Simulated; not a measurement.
# Dielectric response of LiF (110) films, part 3 of 4

How well do thin rocksalt LiF (110) films screen a perpendicular field?

Plane-wave DFT, PBEsol, built-in PAW (set soft_1); PAW set soft_1 (the session's first sound run).

So far. Step 8 (Field on, atoms free, 10 atoms, field -0.05 V/Å): The dipole is -0.0223 e·Å, and the gap on the mesh 6.129 eV. Step 9 (Response with the atoms relaxed, 10 atoms, units 5): The induced dipole is that of a conductor 7.04 Å thick.

## 10. Relaxing the film, 16 atoms, units 8

This step: plane-wave DFT, PBEsol, built-in PAW (set soft_1); PAW set soft_1.

System of this step: LiF (110), 8 units. The cell holds 16 atoms: 8 Li and 8 F. Cell: a = 2.850 Å, b = 4.030 Å, c = 27.974 Å, α = 90.0°, β = 90.0°, γ = 90.0°. It derives from LiF (rocksalt LiF). Vacuum lies along c.

The next thickness, treated alike, so that differences show the interior and the faces cancel.

The input, input.yaml:

```yaml
crystal:
  lattice:
    - [2.84964033, 0.0, 0.0]
    - [0.0, 4.03, 0.0]
    - [0.0, 0.0, 27.9737411486]
  atoms:
    - { symbol: Li, position: [0.5, 0.5, 0.3217302953] }
    - { symbol: F, position: [0.5, 0.0, 0.3217302953] }
    - { symbol: Li, position: [0.0, 0.0, 0.3726644966] }
    - { symbol: F, position: [0.0, 0.5, 0.3726644966] }
    - { symbol: Li, position: [0.5, 0.5, 0.423598698] }
    - { symbol: F, position: [0.5, 0.0, 0.423598698] }
    - { symbol: Li, position: [0.0, 0.0, 0.4745328993] }
    - { symbol: F, position: [0.0, 0.5, 0.4745328993] }
    - { symbol: Li, position: [0.5, 0.5, 0.5254671007] }
    - { symbol: F, position: [0.5, 0.0, 0.5254671007] }
    - { symbol: Li, position: [0.0, 0.0, 0.576401302] }
    - { symbol: F, position: [0.0, 0.5, 0.576401302] }
    - { symbol: Li, position: [0.5, 0.5, 0.6273355034] }
    - { symbol: F, position: [0.5, 0.0, 0.6273355034] }
    - { symbol: Li, position: [0.0, 0.0, 0.6782697047] }
    - { symbol: F, position: [0.0, 0.5, 0.6782697047] }
kpoints:
  mp_grid: { grid: [10, 6, 1] }
hamiltonian:
  xc: pbesol
  pseudopotentials: { kind: paw, paw: { folder: soft_1 }, xc_functional: pbe }
scf:
  occupations: { method: fixed }
  convergence: { dr2_threshold: 1.0e-09 }
efield:
  axis: 3
  dipole_correction: true
  ramp_position: 0.97
  ramp_width: 0.06
relax:
  f_tol: 0.003
  max_steps: 100
output:
  write_potential: true
  write_density: true
  volumetric_format: npy
```

Started as:

```console
> dft run input.yaml --threads 4 --pin off --max-ram 8192MiB --backend cpu --events-out ev --progress --plain --runs-dir out
```

Numbers of over 12 decimals in the logs are rounded to 6 here.

The program printed:

```text
[...]
Crystal: 16 atoms, lattice volume = 321.252 Å³
Basis set: ecut = 420 eV, 6313 PW (Γ), exchange–correlation on 40×54×384 points (8 copies of the dense FFT grid, shifted against one another)
Bands: 56, of which v1, the nominal top of the filled ones, is band 40 counted from 1 (39 counted from 0)
Symmetry: 4 space group operations
k-points: 24 of 60
[...]
- { symbol: Li, position: [0.5, 0.5, 0.526121] }
    - { symbol: F, position: [0.5, 0.0, 0.525363] }
    - { symbol: Li, position: [0.0, 0.0, 0.574312] }
    - { symbol: F, position: [0.0, 0.5, 0.575493] }
    - { symbol: Li, position: [0.5, 0.5, 0.629811] }
    - { symbol: F, position: [0.5, 0.0, 0.627259] }
    - { symbol: Li, position: [0.0, 0.0, 0.670735] }
    - { symbol: F, position: [0.0, 0.5, 0.675313] }
[key lines of the parts left out:]
SCF converged after 5 iterations
Free energy (F): -8051.307830 eV
Fermi energy:    -3.640025 eV
Dipole field:    D = 0.000000 V/Å  (p = 0.000000 e·Å, saw-weighted, corrected)
Work function:   Φ+ = 7.2060 eV   Φ− = 7.2061 eV
```

Elapsed: 57 s, on 4 threads of Arm Neoverse V1, shared host; peak memory 0.79 GiB.

The steps of the relaxation:

```tsv
step	energy less that of the first step (eV)	largest force component (eV/Å)
1	0.0000	0.7089
2	-0.0882	0.3737
3	-0.1736	0.1145
4	-0.1826	0.0442
5	-0.1837	0.0120
6	-0.1838	0.0006
```

Forces are held to the 4 operations that the run works with; a distortion that breaks them can't arise in this run.

The atoms that moved most (Å):

```tsv
atom	dx	dy	dz	length
Li15	0.000	0.000	-0.211	0.211
Li1	0.000	0.000	0.211	0.211
F16	0.000	0.000	-0.083	0.083
F2	0.000	0.000	0.083	0.083
Li13	0.000	0.000	0.069	0.069
Li3	0.000	0.000	-0.069	0.069
Li5	0.000	0.000	0.058	0.058
Li11	0.000	0.000	-0.058	0.058
```

The relaxation took 6 steps and lowered the energy by 0.18 eV; the largest force on the free atoms ends at 6.0e-4 eV/Å.

The gap is 6.27 eV, with the valence edge 7.21 eV and the conduction edge 0.94 eV under the upper vacuum level.

## 11. The relaxed film, single point, 16 atoms, units 8

The next thickness, treated alike, so that differences show the interior and the faces cancel.

input.yaml, the sections that differ from step 10:

```yaml
crystal:
  lattice:
    - [2.84964033, 0.0, 0.0]
    - [0.0, 4.03, 0.0]
    - [0.0, 0.0, 27.9737411486]
  atoms:
    - { symbol: Li, position: [0.5, 0.5, 0.3292647288] }
    - { symbol: F, position: [0.5, 0.0, 0.3246874341] }
    - { symbol: Li, position: [0.0, 0.0, 0.3701894845] }
    - { symbol: F, position: [0.0, 0.5, 0.3727410701] }
    - { symbol: Li, position: [0.5, 0.5, 0.4256877508] }
    - { symbol: F, position: [0.5, 0.0, 0.4245069494] }
    - { symbol: Li, position: [0.0, 0.0, 0.4738787223] }
    - { symbol: F, position: [0.0, 0.5, 0.4746368849] }
    - { symbol: Li, position: [0.5, 0.5, 0.5261212782] }
    - { symbol: F, position: [0.5, 0.0, 0.5253631152] }
    - { symbol: Li, position: [0.0, 0.0, 0.5743122493] }
    - { symbol: F, position: [0.0, 0.5, 0.5754930507] }
    - { symbol: Li, position: [0.5, 0.5, 0.6298105159] }
    - { symbol: F, position: [0.5, 0.0, 0.6272589296] }
    - { symbol: Li, position: [0.0, 0.0, 0.6707352704] }
    - { symbol: F, position: [0.0, 0.5, 0.6753125658] }
output:
  eigenvalues: true
  write_potential: true
  write_density: true
  volumetric_format: npy
  elf: true
# kpoints, hamiltonian, scf, efield: as in step 10
# relax: removed
```

The program printed:

```text
[...]
Crystal: 16 atoms, lattice volume = 321.252 Å³
Basis set: ecut = 420 eV, 6313 PW (Γ)
Bands: 56, of which v1, the nominal top of the filled ones, is band 40 counted from 1 (39 counted from 0)
Symmetry: 4 space group operations
k-points: 24 of 60
[...]
k-point 1: bands = [... 36 lower, -4.2523, -4.2368, -3.6520, -3.6514, 2.8671, 2.8735, 3.9492, 4.4751, ... 12 higher]
  k-point 2: bands = [... 36 lower, -4.2264, -4.2190, -3.6750, -3.6744, 3.5450, 3.5485, 4.7072, 5.2072, ... 12 higher]
  k-point 23: bands = [... 36 lower, -4.4011, -4.4004, -4.1298, -4.1293, 5.9089, 5.9091, 6.9783, 6.9785, ... 12 higher]
[key lines of the parts left out:]
SCF converged after 10 iterations
Free energy (F): -8051.307908 eV
Fermi energy:    -3.639861 eV
Dipole field:    D = -0.000009 V/Å  (p = -0.000017 e·Å, saw-weighted, corrected)
Work function:   Φ+ = 7.2060 eV   Φ− = 7.2058 eV
```

Wall time 18 s (4 threads); peak memory 0.86 GiB.

The gap is 6.27 eV, with the valence edge 7.21 eV and the conduction edge 0.94 eV under the upper vacuum level.

## 12. Atoms held, 16 atoms, units 8, field 0.1 V/Å

input.yaml: that of step 11 with these lines changed.

```diff
@@ -29,3 +29,3 @@
   occupations: { method: fixed }
-  convergence: { dr2_threshold: 1.0e-09 }
+  convergence: { dr2_threshold: 1.0e-10 }
 efield:
@@ -33,6 +33,6 @@
   dipole_correction: true
-  ramp_position: 0.97
-  ramp_width: 0.06
+  ramp_position: 0.956
+  ramp_width: 0.088
+  amplitude: 0.1
 output:
-  eigenvalues: true
   write_potential: true
@@ -40,2 +40 @@
   volumetric_format: npy
-  elf: true
```

The program printed:

```text
[...]
Crystal: 16 atoms, lattice volume = 321.252 Å³
Basis set: ecut = 420 eV, 6313 PW (Γ)
Bands: 56, of which v1, the nominal top of the filled ones, is band 40 counted from 1 (39 counted from 0)
Symmetry: 4 space group operations
k-points: 24 of 60
[...]
k-point 0: bands = [... 36 lower, -4.1978, -4.0786, -3.8733, -3.4073, 2.2429, 3.0025, 3.2825, 4.4015, ... 12 higher]
  k-point 1: bands = [... 36 lower, -4.2272, -4.0477, -3.8853, -3.4185, 2.4816, 3.2396, 3.5357, 4.6553, ... 12 higher]
  k-point 2: bands = [... 36 lower, -4.2662, -4.0029, -3.9088, -3.4408, 3.1667, 3.9108, 4.2828, 5.3814, ... 12 higher]
  k-point 23: bands = [... 36 lower, -4.4015, -4.3238, -4.1736, -3.9253, 5.6918, 6.1108, 6.9485, 6.9965, ... 12 higher]
[key lines of the parts left out:]
SCF converged after 12 iterations
Free energy (F): -8051.309892 eV
Fermi energy:    -3.407254 eV
Dipole field:    D = 0.022363 V/Å  (p = 0.039702 e·Å, saw-weighted, corrected)
```

Elapsed: 18 s, on 4 threads; peak memory 0.87 GiB.

The dipole is 0.0397 e·Å, and the gap on the mesh 5.650 eV.

## 13. Atoms held, 16 atoms, units 8, field -0.1 V/Å

input.yaml: that of step 12 with these lines changed.

```diff
@@ -35,3 +35,3 @@
   ramp_width: 0.088
-  amplitude: 0.1
+  amplitude: -0.1
 output:
```

The program printed:

```text
[...]
Crystal: 16 atoms, lattice volume = 321.252 Å³
Basis set: ecut = 420 eV, 6313 PW (Γ)
Bands: 56, of which v1, the nominal top of the filled ones, is band 40 counted from 1 (39 counted from 0)
Symmetry: 4 space group operations
k-points: 24 of 60
[...]
k-point 0: bands = [... 36 lower, -4.1980, -4.0791, -3.8728, -3.4077, 2.2431, 3.0023, 3.2825, 4.4017, ... 12 higher]
  k-point 1: bands = [... 36 lower, -4.2274, -4.0482, -3.8848, -3.4190, 2.4818, 3.2394, 3.5357, 4.6555, ... 12 higher]
  k-point 2: bands = [... 36 lower, -4.2665, -4.0033, -3.9083, -3.4413, 3.1668, 3.9107, 4.2827, 5.3814, ... 12 higher]
  k-point 23: bands = [... 36 lower, -4.4015, -4.3232, -4.1744, -3.9258, 5.6916, 6.1110, 6.9487, 6.9963, ... 12 higher]
[key lines of the parts left out:]
SCF converged after 12 iterations
Free energy (F): -8051.309895 eV
Fermi energy:    -3.407729 eV
Dipole field:    D = -0.022382 V/Å  (p = -0.039735 e·Å, saw-weighted, corrected)
```

The job ended after 18 s (4 threads; peak memory 0.84 GiB).

The dipole is -0.0397 e·Å, and the gap on the mesh 5.651 eV.

## 14. Response with the atoms held, 16 atoms, units 8

This step: plane-wave DFT, PBEsol, built-in PAW (set soft_1); response to a field along the normal, atoms held; PAW set soft_1.

Local field over the applied field, running mean. From the potentials at -0.1 and 0.1 V/Å; running mean over 1.425 Å, taken twice. Table of local field over applied field by z:

z (Å), local field over applied field and a bar from the least value:
```
        5      1.000 ##############################
        6      0.995 ##############################
        7      0.954 ############################
        8      0.770 #################
        9      0.513 ###
       10      0.450 
       11      0.485 ##
       12      0.480 ##
       13      0.477 ##
       14      0.482 ##
       15      0.477 ##
       16      0.480 ##
       17      0.485 ##
       18      0.449 
       19      0.518 ####
       20      0.777 ##################
       21      0.957 ############################
       22      0.995 ##############################
       23      1.000 ##############################
```

The induced dipole is that of a conductor 6.26 Å thick.

## 15. Relaxing the film, 24 atoms, units 12

This step: plane-wave DFT, PBEsol, built-in PAW (set soft_1); PAW set soft_1.

System of this step: LiF (110), 12 units. The cell holds 24 atoms: 12 Li and 12 F. Its edges and angles: a = 2.850 Å, b = 4.030 Å, c = 33.673 Å, α = 90.0°, β = 90.0°, γ = 90.0°. It derives from LiF (rocksalt LiF). Vacuum lies along c.

The next thickness, treated alike, so that differences show the interior and the faces cancel.

The input, input.yaml:

```yaml
crystal:
  lattice:
    - [2.84964033, 0.0, 0.0]
    - [0.0, 4.03, 0.0]
    - [0.0, 0.0, 33.673021805]
  atoms:
    - { symbol: Li, position: [0.5, 0.5, 0.2672762799] }
    - { symbol: F, position: [0.5, 0.0, 0.2672762799] }
    - { symbol: Li, position: [0.0, 0.0, 0.3095896835] }
    - { symbol: F, position: [0.0, 0.5, 0.3095896835] }
    - { symbol: Li, position: [0.5, 0.5, 0.3519030872] }
    - { symbol: F, position: [0.5, 0.0, 0.3519030872] }
    - { symbol: Li, position: [0.0, 0.0, 0.3942164908] }
    - { symbol: F, position: [0.0, 0.5, 0.3942164908] }
    - { symbol: Li, position: [0.5, 0.5, 0.4365298945] }
    - { symbol: F, position: [0.5, 0.0, 0.4365298945] }
    - { symbol: Li, position: [0.0, 0.0, 0.4788432982] }
    - { symbol: F, position: [0.0, 0.5, 0.4788432982] }
    - { symbol: Li, position: [0.5, 0.5, 0.5211567018] }
    - { symbol: F, position: [0.5, 0.0, 0.5211567018] }
    - { symbol: Li, position: [0.0, 0.0, 0.5634701055] }
    - { symbol: F, position: [0.0, 0.5, 0.5634701055] }
    - { symbol: Li, position: [0.5, 0.5, 0.6057835092] }
    - { symbol: F, position: [0.5, 0.0, 0.6057835092] }
    - { symbol: Li, position: [0.0, 0.0, 0.6480969128] }
    - { symbol: F, position: [0.0, 0.5, 0.6480969128] }
    - { symbol: Li, position: [0.5, 0.5, 0.6904103165] }
    - { symbol: F, position: [0.5, 0.0, 0.6904103165] }
    - { symbol: Li, position: [0.0, 0.0, 0.7327237201] }
    - { symbol: F, position: [0.0, 0.5, 0.7327237201] }
kpoints:
  mp_grid: { grid: [10, 6, 1] }
hamiltonian:
  xc: pbesol
  pseudopotentials: { kind: paw, paw: { folder: soft_1 }, xc_functional: pbe }
scf:
  occupations: { method: fixed }
  convergence: { dr2_threshold: 1.0e-09 }
efield:
  axis: 3
  dipole_correction: true
  ramp_position: 0.97
  ramp_width: 0.06
relax:
  f_tol: 0.003
  max_steps: 100
output:
  write_potential: true
  write_density: true
  volumetric_format: npy
```

The program printed:

```text
[...]
Crystal: 24 atoms, lattice volume = 386.703 Å³
Basis set: ecut = 420 eV, 7589 PW (Γ), exchange–correlation on 40×54×480 points (8 copies of the dense FFT grid, shifted against one another)
Bands: 84, of which v1, the nominal top of the filled ones, is band 60 counted from 1 (59 counted from 0)
Symmetry: 4 space group operations
k-points: 24 of 60
[...]
- { symbol: Li, position: [0.5, 0.5, 0.605388] }
    - { symbol: F, position: [0.5, 0.0, 0.604946] }
    - { symbol: Li, position: [0.0, 0.0, 0.645717] }
    - { symbol: F, position: [0.0, 0.5, 0.646609] }
    - { symbol: Li, position: [0.5, 0.5, 0.691686] }
    - { symbol: F, position: [0.5, 0.0, 0.689606] }
    - { symbol: Li, position: [0.0, 0.0, 0.725739] }
    - { symbol: F, position: [0.0, 0.5, 0.729520] }
[key lines of the parts left out:]
SCF converged after 5 iterations
Free energy (F): -12077.549580 eV
Fermi energy:    -2.760280 eV
Dipole field:    D = -0.000000 V/Å  (p = -0.000000 e·Å, saw-weighted, corrected)
Work function:   Φ+ = 7.2019 eV   Φ− = 7.2019 eV
```

Run time: 2 min. Hardware: 4 threads; peak memory 1.1 GiB; 7.9 min of CPU time.

The steps of the relaxation:

```tsv
step	energy less that of the first step (eV)	largest force component (eV/Å)
1	0.0000	0.7088
2	-0.0891	0.3748
3	-0.1760	0.1111
4	-0.1839	0.0403
5	-0.1848	0.0031
6	-0.1848	0.0004
```

The run keeps the 4 symmetry operations that it works with, so distortions that break them were not tested.

The atoms that moved most (Å):

```tsv
atom	dx	dy	dz	length
Li1	0.000	0.000	0.235	0.235
Li23	0.000	0.000	-0.235	0.235
F2	0.000	0.000	0.108	0.108
F24	0.000	0.000	-0.108	0.108
Li19	0.000	0.000	-0.080	0.080
Li5	0.000	0.000	0.080	0.080
F6	0.000	0.000	0.050	0.050
F20	0.000	0.000	-0.050	0.050
```

Running mean over 1.425 Å of the planar mean; the ramp of the sawtooth is left out. Electron's electrostatic potential energy less the highest filled level against z:

z (Å), electron's electrostatic potential energy less the highest filled level (eV) and a bar from the least value:
```
        4       7.20 ##############################
        5       7.20 ##############################
        6       7.20 ##############################
        7       7.17 ##############################
        8       6.19 ##########################
        9       0.44 ######
       10      -1.06 
       11       0.31 #####
       12      -0.08 ####
       13      -0.25 ###
       14      -0.07 ####
       15      -0.14 ###
       16      -0.12 ####
       17      -0.12 ####
       18      -0.17 ###
       19      -0.08 ####
       20      -0.08 ####
       21      -0.35 ###
       22       0.13 ####
       23       0.01 ####
       24      -1.09 
       25       2.00 ###########
       26       6.93 #############################
       27       7.19 ##############################
       28       7.20 ##############################
       29       7.20 ##############################
       30       7.20 ##############################
```

The relaxation took 6 steps and lowered the energy by 0.18 eV; the largest force on the free atoms ends at 3.8e-4 eV/Å.

The gap is 6.27 eV, with the valence edge 7.20 eV and the conduction edge 0.94 eV under the upper vacuum level.

## 16. Comparing the runs

Times are for 4 threads of Arm Neoverse V1, shared host. Results by setting:

```tsv
no.	units	gap by band count (eV)	ionisation energy, upper face (eV)	electron affinity, upper face (eV)	time	memory (GiB)
1	5	6.190	7.148	0.9578	24 s	0.54
2	8	6.269	7.206	0.9373	57 s	0.79
3	12	6.267	7.202	0.9351	2 min	1.1
```

The valence density, planar mean (5) oscillates, so the rows of the table below give means over windows of 0.5 Å about each position, cut where the curve ends. Its maxima inside the range that stand out by 2 % of the span (Å: e/Å³): 9.18: 1.06, 10.37: 1.11, 11.85: 1.11, 13.33: 1.11, 14.52: 1.06. Its minima: 9.78: 0.291, 11.11: 0.225, 12.59: 0.225, 13.92: 0.291.

The runs together. Valence density, planar mean against z; means over each step:

```tsv
z (Å)	5 (e/Å³)	8 (e/Å³)	12 (e/Å³)
6.0	4.3e-5	4.0e-5	3.7e-5
6.5	2.1e-4	2.0e-4	1.8e-4
7.0	0.00101	9.6e-4	8.9e-4
7.5	0.00557	0.00530	0.00485
8.0	0.0337	0.0320	0.0290
8.5	0.239	0.225	0.207
9.0	0.895	0.876	0.839
9.5	0.569	0.598	0.629
10.0	0.564	0.556	0.532
10.5	0.914	0.910	0.931
11.0	0.322	0.333	0.348
11.5	0.604	0.552	0.521
12.0	0.871	0.894	0.907
12.5	0.298	0.349	0.357
13.0	0.671	0.723	0.690
13.5	0.835	0.771	0.817
14.0	0.393	0.309	0.310
14.5	0.916	0.805	0.783
15.0	0.491	0.686	0.708
15.5	0.0712	0.360	0.328
16.0	0.0111	0.916	0.893
16.5	0.00201	0.514	0.582
17.0	3.8e-4	0.348	0.385
17.5	8.1e-5	0.934	0.932
18.0	1.7e-5	0.523	0.467
18.5	3.5e-6	0.628	0.472
19.0	0	0.848	0.945
19.5	0	0.204	0.374
20.0	0	0.0294	0.575
20.5	0	0.00488	0.890
21.0	0	8.9e-4	0.332
21.5	0	1.8e-4	0.729
22.0	0	3.7e-5	0.763
22.5	0	7.8e-6	0.286
23.0	0	1.7e-6	0.752
23.5	0	0	0.918
```

(Part 3 of 4 ends here.)

[Logs are printed without paths, hosts, clocks, repeated set-up lines and the standing remarks that a program may print on its own settings, such as how far it seeks lower states.]

[Hosts, paths, dates, database ids (printed as entryN), source tags and the programs' standing remarks are cut or masked in the printed files.]

[Maps of the electrostatic potential energy from the program leave out the sawtooth potential of an applied field or a dipole correction, so their vacuum need not be flat; planar profiles and work functions include it.]
